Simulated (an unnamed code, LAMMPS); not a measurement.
# A ladder of settings on liquid mixture of methyl acetate and ethanol at 300 K (83 atoms), part 2 of 2

Aim: see how far forces, energy, pressure and gap of liquid mixture of methyl acetate and ethanol at 300 K (83 atoms) move when the settings change, and what each change costs. A setting counts as converged where the r.m.s. difference of forces stays under 1 % of the r.m.s. force.

unnamed code; Kohn-Sham DFT, PBE+D4, PAW (set soft_2), plane waves.

The cell: 19 C, 10 O and 54 H. The network of contacts between molecules at the start is that of the classical potential that made the cell. The density was typed from a rule of thumb and may lie off the real one at this temperature. Only the Γ point is sampled, in a cell whose shortest periodic width is 10 Å.

So far. Step 9 (Functional BLYP+D4): Forces differ from the reference by 126 meV/Å r.m.s., 14 % of their size; the pressure by +0.070 GPa and the gap by +0.017 eV. It took 44 s and 13 cycles; the reference's time can't be set against it, since the two runs asked for unlike analyses. Step 10 (Changed: scf.convergence.dr2_threshold = 1e-05): Forces differ from the reference by 0.15 meV/Å r.m.s., 0.017 % of their size, well within a tolerance of 1 %.

**12. What the reference run shows (continued)**

Valence density in the ac plane at fractional y = 0.049, with atoms of H and C and O within 0.2 Å of it. It is the smooth field of the valence electrons, not physical close to the nuclei.

Ten steps, logarithmic in the rise over the least value, from '0' (0.0 e/Å³) to '9' (5.9 e/Å³), each cell a mean:
```
122211111211000000001222221
100000111221000000012455542
100011223443210001124677653
101234456666431122335677652
101456667777642355444567653
102477666666533688753456653
001355555433224799853234442
000122333321113688752111211
000001223321001356652100000
000000123431000123432210000
000000123431000001234431000
000000012221000001256652100
000000000000000001256652100
000000000000000001234432000
000000000000000000123321100
000000000000000001234443210
000000112100000001356665310
000001234310000013567776420
000012455421000013677665310
000124666531000012455543200
011235777531000001222221000
123345677652100000000000000
234444556653100000000000000
234322234432000000000001101
```
Columns run along a (9.7 Å), rows up along c (9.7 Å). Atoms in or near the plane, at fractional coordinates: H at (0.69, 0.22), C at (0.27, 0.13), C at (0.84, 0.84), O at (0.63, 0.72), H at (0.68, 0.64), H at (0.16, 0.77), H at (0.45, 0.80).

Mean Löwdin charges: C -0.22, H +0.22, O -0.49 e (they miss 1.4 % of the electrons, so they add up to more than the cell's charge).

**13. Structure statistics**

These statistics describe the geometry on which the runs were made.

Density 0.81 g/cm³, 10.93 Å³ an atom.

g(r), total and by pair (bins of 0.2 Å):

```
r (Å)  total   H-H    H-C   H-O   C-C   C-O   O-O
 0.90   0.45  0.00   0.00  2.89  0.00  0.00  0.00
 1.10   4.45  0.00  13.60  2.54  0.00  0.00  0.00
 1.30   0.29  0.00   0.00  0.00  0.00  5.28  0.00
 1.50   0.72  0.00   0.00  0.00  7.86  5.50  0.00
 1.70   1.00  1.92   0.11  0.95  0.00  0.00  0.00
 1.90   0.98  1.37   0.69  1.23  0.00  0.00  0.00
 2.10   1.25  0.33   2.49  2.35  0.00  0.00  0.00
 2.30   0.85  0.78   1.04  0.37  0.39  2.13  1.33
 2.50   1.04  1.36   0.39  1.58  0.00  1.59  1.09
 2.70   0.84  1.35   0.14  1.07  0.00  0.00  3.96
 2.90   0.63  0.88   0.38  0.70  0.00  0.44  0.88
 3.10   0.74  0.95   0.51  1.04  0.00  0.20  0.79
 3.30   0.77  0.64   0.84  1.17  0.00  1.04  0.69
 3.50   0.89  0.87   0.80  1.03  0.33  1.87  0.00
 3.70   0.90  0.94   0.90  0.73  1.03  1.11  0.00
 3.90   0.86  0.87   1.13  0.61  0.65  0.51  0.00
 4.10   0.95  0.94   1.10  0.80  1.20  0.68  0.00
 4.30   1.04  1.13   0.95  0.83  1.41  0.93  1.17
 4.50   1.07  1.05   0.98  1.32  1.28  0.66  1.78
 4.70   1.09  1.17   1.20  0.78  1.00  0.94  0.65
```

Bonds by pair of elements; cutoffs follow the first minimum of g(r), held within bounds set by covalent radii, and pairs that aren't listed don't count as bonded:

```
pair A-B  cutoff (Å)  bonds  mean length (Å)  spread (Å)  shortest (Å)  B about A  A about B
     H-C        1.34     46             1.09        0.03          1.03      0.852       2.42
     H-O        1.21      8            0.984       0.032         0.921      0.148        0.8
     C-C        1.85      9             1.51        0.04          1.45      0.947      0.947
     C-O        1.73     11             1.40       0.059          1.23      0.579        1.1
```

How many atoms have how many bonded neighbours:

```
element  mean   1  2  3   4
      C  3.95   0  0  1  18
      H     1  54  0  0   0
      O   1.9   1  9  0   0
```

Bond angles (no mean is given where the spread exceeds 20°):

```
angle  count  mean (°)  spread (°)
C-C-H     43       111         4.5
H-C-H     38       108         4.7
H-C-O     19       109         3.7
C-C-O     10       109         5.1
C-O-H      8       102         3.7
```

Bond length by coordination (bonds to H left out):

```
element  coordination  atoms  mean bond length (Å)
      C             3      1                  1.36
      C             4     18                  1.48
      O             1      1                  1.23
      O             2      9                  1.41
```

Counting bonds as in the table, 95 % of C atoms have 4, all H atoms have 1 and 90 % of O atoms have 2 bonded neighbours. The C-C-H angle averages 111° with a spread of 4°.

A closer look about O4, one of the 10 O atoms: 8 atoms, nearest first, numbered in the order of the input, with positions taken from that point.

```
atom      x      y      z  distance (Å)  bonds  Löwdin charge (e)     Fx     Fy  Fz (eV/Å)
  O4   0.00   0.00   0.00          0.00      2              -0.27   0.32   1.53       1.03
  C2   0.56   1.25   0.25          1.39      3               0.58  -0.13  -0.07       0.82
  C5  -0.42  -0.52   1.29          1.45      4              -0.26   0.20   1.05      -0.48
  H9   0.44  -0.70   1.86          2.04      1               0.22   1.53   0.10       1.23
 H11  -0.82  -1.47   1.19          2.06      1               0.24  -1.38  -2.01      -0.90
 H10  -1.09   0.15   1.80          2.11      1               0.21  -0.35   0.21       0.12
  O3   0.74   1.73   1.37          2.32      1              -0.40  -0.19  -0.79      -0.08
  C1   0.88   2.06  -0.92          2.42      4              -0.49   2.36  -0.03      -0.25
```

The column of bonds counts only the pairs H-C within 1.34 Å, H-O within 1.21 Å, C-C within 1.85 Å, C-O within 1.73 Å; other neighbours, such as metal atoms beside each other in a compound, aren't counted, and periodic images can show an atom twice.

**14. Results**

```
free energy per atom                             : -136.2127 eV/atom
pressure                                         : 2.425 GPa
r.m.s. force component                           : 0.8797 eV/Å
gap (highest filled to lowest empty level) : 4.184 eV
wall time of the 8 DFT runs                      : 38 min
```

What this shows: No finished run tests a higher cutoff or a denser k-mesh on its own, so convergence there is open. Of the numerical variants, scf.convergence.dr2_threshold = 1e-05 (0.017 %), support functions low (0.93 %) and support functions high (0.94 %) stay within 1 % of the reference; cutoff 200 eV (77 %) lies over 1 %. Among the changes of functional, dispersion, potentials or spin set against this reference, functional BLYP+D4 moves the forces most, by 126 meV/Å r.m.s. (14 %). At 83 atoms the fastest of the runs at a preset level, support functions low, takes roughly 6.4 times the time of plane waves (whose run also made extra analyses, so the like-for-like ratio is larger), in 12 SCF cycles against 9. Differences between support functions and plane waves include what basis error the plane-wave run still has.

Between filled and empty levels lie 4.18 eV (at Γ alone); a semilocal functional tends to put such gaps too low. In a disordered cell it changes from sample to sample and from frame to frame. Counting bonds as in the table, 95 % of C atoms have 4, all H atoms have 1 and 90 % of O atoms have 2 bonded neighbours.

**Limits.** The force components of 0.88 eV/Å r.m.s. come partly from thermal motion and partly from the difference between the classical potential and DFT, above all in bond lengths inside molecules. The pressure of 2.4 GPa is that of one thermal frame, in which the classical model's bond lengths enter as well as the volume, without the kinetic term and with the strain of bonds inside molecules.

Wall times in the study that this comes from, which may hold more runs than are used here (H54C19O10, 83 atoms):

| program | run | level | k-mesh | cutoff | hardware | wall time |
| --- | --- | --- | --- | --- | --- | --- |
| unnamed code | SCF and DOS | PBE+D4 | 1×1×1 | 420 eV | 4 threads of Arm Neoverse N1, shared host | 24 s |
| unnamed code | SCF and DOS | PBE+D4, low-accuracy support functions | 1×1×1 | 420 eV | 4 threads of Arm Neoverse N1, shared host | 2.6 min |
| unnamed code | SCF and DOS | PBE+D4 | 1×1×1 | 1380 eV | 4 threads of Arm Neoverse N1, shared host | 2.3 min |
| unnamed code | SCF and DOS (altered settings) | PBE+D4 | 1×1×1 | 200 eV | 4 threads of Arm Neoverse N1, shared host | 11 s |
| unnamed code | SCF and DOS | PBE+D3(BJ) | 1×1×1 | 420 eV | 4 threads of Arm Neoverse N1, shared host | 20 s |
| unnamed code | SCF and DOS | PBE+D4, high-accuracy support functions | 1×1×1 | 631 eV | 4 threads of Arm Neoverse N1, shared host | 31 min |
| unnamed code | SCF and DOS | BLYP+D4 | 1×1×1 | 420 eV | 4 threads of Arm Neoverse N1, overloaded host | 44 s |
| unnamed code | SCF and DOS (altered settings) | PBE+D4 | 1×1×1 | 420 eV | 4 threads of Arm Neoverse N1, shared host | 25 s |

[Logs are printed without paths, hosts, clocks, repeated set-up lines and the standing remarks that a program may print on its own settings, such as how far it seeks lower states.]

[Hosts, paths, dates, database ids (printed as entryN), source tags and the programs' standing remarks are cut or masked in the printed files.]
